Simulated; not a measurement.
Entries from a set of simulations; values are calculated unless marked as measured.

### A hypothetical structure for BeH

The structure is cubic, space group Fm-3m (No. 225). The conventional cell has a = 3.563 Å, b = 3.563 Å, c = 3.563 Å, α = 90.00°, β = 90.00°, γ = 90.00°. Nearest to Be lie 6 H at 1.78 Å. Nearest to H lie 6 Be at 1.78 Å. Farther neighbours are not listed.

```xyz
2
Lattice="0.0000 1.7815 1.7815 1.7815 0.0000 1.7815 1.7815 1.7815 0.0000" Properties=species:S:1:pos:R:3 pbc="T T T"
Be    0.0000    0.0000    0.0000
H     1.7815    1.7815    1.7815
```

```yaml
method: DFT, PBE, plane-wave PAW, files of the set soft_1, scalar-relativistic, no spin, cell and ions relaxed at zero pressure; PAW set soft_1 (and 1 further level or step)
program: unnamed code
settings_of_one_run: cutoff 420 eV, 12×12×12 k-mesh, Fermi-Dirac occupations, smearing width 0.05 eV, PAW set soft 1
cost: 2 runs, 4.9 s in all on 4 threads of Intel Xeon Platinum 8488C (Sapphire Rapids), shared host (the runs of this entry)
notes: Bands cross the Fermi level, so it is a metal or semimetal at this level. The electron count is odd, which forces that without spin polarisation or a larger cell.
space_group_relaxed: Fm-3m
conventional_cell: a = 3.563, b = 3.563, c = 3.563 Å; α = 90.0°, β = 90.0°, γ = 90.0°
volume_per_atom: 5.65 Å³ (guess 6.04)
```

BeH relaxes to Fm-3m with a = 3.563, b = 3.563 and c = 3.563 Å. The guessed volume was 7 % too large.

[Logs are printed without paths, hosts, clocks, repeated set-up lines and the standing remarks that a program may print on its own settings, such as how far it seeks lower states.]

[Hosts, paths, dates, database ids (printed as entryN), source tags and the programs' standing remarks are cut or masked in the printed files.]
